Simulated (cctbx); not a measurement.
**What is wrong with this refinement?**

Cell a = 4.7520 Å, b = 4.7520 Å, c = 4.7520 Å, α = 90.00°, β = 90.00°, γ = 90.00°; space group Pm-3m (no. 221). The compound is NaMoS3.

Simulated single-crystal data (cctbx): Cu Kα, λ = 1.54184 Å, to d = 0.8 Å, 80 % of the full sphere, strongest reflection 20000 counts, noise from counting, a 4 % proportional error and a noise floor of 15 counts (s.d.); no absorption, and some extinction, which the refinements don't model.

An isotropic refinement with weights 1/σ² prints:

```text
Rint 0.034, 39 unique reflections to 0.80 A
cycle     R1     wR2    GooF  max shift (A)
   1  0.0934  0.1906  15.797   0.00000
   2  0.0070  0.0146   1.213   0.00000
final R1 0.0070 wR2 0.0146 GooF 1.213  parameters 3  data/parameter 13.0
atom        x        y        z      Ueq    occ   su(xyz)  su(Uiso or U11)
Mo1    0.00000  0.00000  0.00000   0.0085  1.000  0.00000  0.0001
S1     0.00000  0.00000  0.50000   0.0111  1.000  0.00000  0.0002
Na1    0.50000  0.50000  0.50000   0.0133  1.000  0.00000  0.0005
difference map: max 0.14 min -0.32 rms 0.06
Q1    0.3048  0.3048  0.5000   12    0.14  1.31 A from Na1
Q2    0.0000  0.0000  0.2534    6    0.13  1.17 A from S1
Q3    0.0799  0.3693  0.3693   24    0.10  1.90 A from S1
Q4    0.2421  0.2421  0.2421    8    0.08  1.99 A from Mo1
Q5    0.0000  0.1377  0.5000   12    0.08  0.65 A from S1
Q6    0.0000  0.2544  0.2544   12    0.07  1.68 A from S1
```

Q: Accept it or mend it, and why?

It can stand. The set-up had a fault (start far from the minimum), but the refinement still reached the right minimum: R1 = 0.0070, wR2 = 0.0146, GooF = 1.21 against R1 = 0.0070, wR2 = 0.0146, GooF = 1.21 for the right model.

The compound is NaMoS3. The right model at the same level gives:

```text
Rint 0.034, 39 unique reflections to 0.80 A
cycle     R1     wR2    GooF  max shift (A)
   1  0.0934  0.1906  15.797   0.00000
   2  0.0070  0.0146   1.213   0.00000
final R1 0.0070 wR2 0.0146 GooF 1.213  parameters 3  data/parameter 13.0
atom        x        y        z      Ueq    occ   su(xyz)  su(Uiso or U11)
Mo1    0.00000  0.00000  0.00000   0.0085  1.000  0.00000  0.0001
S1     0.00000  0.00000  0.50000   0.0111  1.000  0.00000  0.0002
Na1    0.50000  0.50000  0.50000   0.0133  1.000  0.00000  0.0005
difference map: max 0.14 min -0.32 rms 0.06
Q1    0.3048  0.3048  0.5000   12    0.14  1.31 A from Na1
Q2    0.0000  0.0000  0.2534    6    0.13  1.17 A from S1
Q3    0.0799  0.3693  0.3693   24    0.10  1.90 A from S1
Q4    0.2421  0.2421  0.2421    8    0.08  1.99 A from Mo1
Q5    0.0000  0.1377  0.5000   12    0.08  0.65 A from S1
Q6    0.0000  0.2544  0.2544   12    0.07  1.68 A from S1
```

The model is made up (kin elements in a known structure type, no relaxation), so it says nothing on whether the phase exists.

Wall times of the underlying runs (cctbx, NaMoS3), all on 1 thread of Arm Neoverse V2, shared host:

| run | wall time |
| --- | --- |
| refinement | 0.38 s |
| refinement (altered settings) | 0.37 s |

[Middle refinement cycles are left out of these outputs.]

[Logs are printed without paths, hosts, clocks, repeated set-up lines and the standing remarks that a program may print on its own settings, such as how far it seeks lower states.]
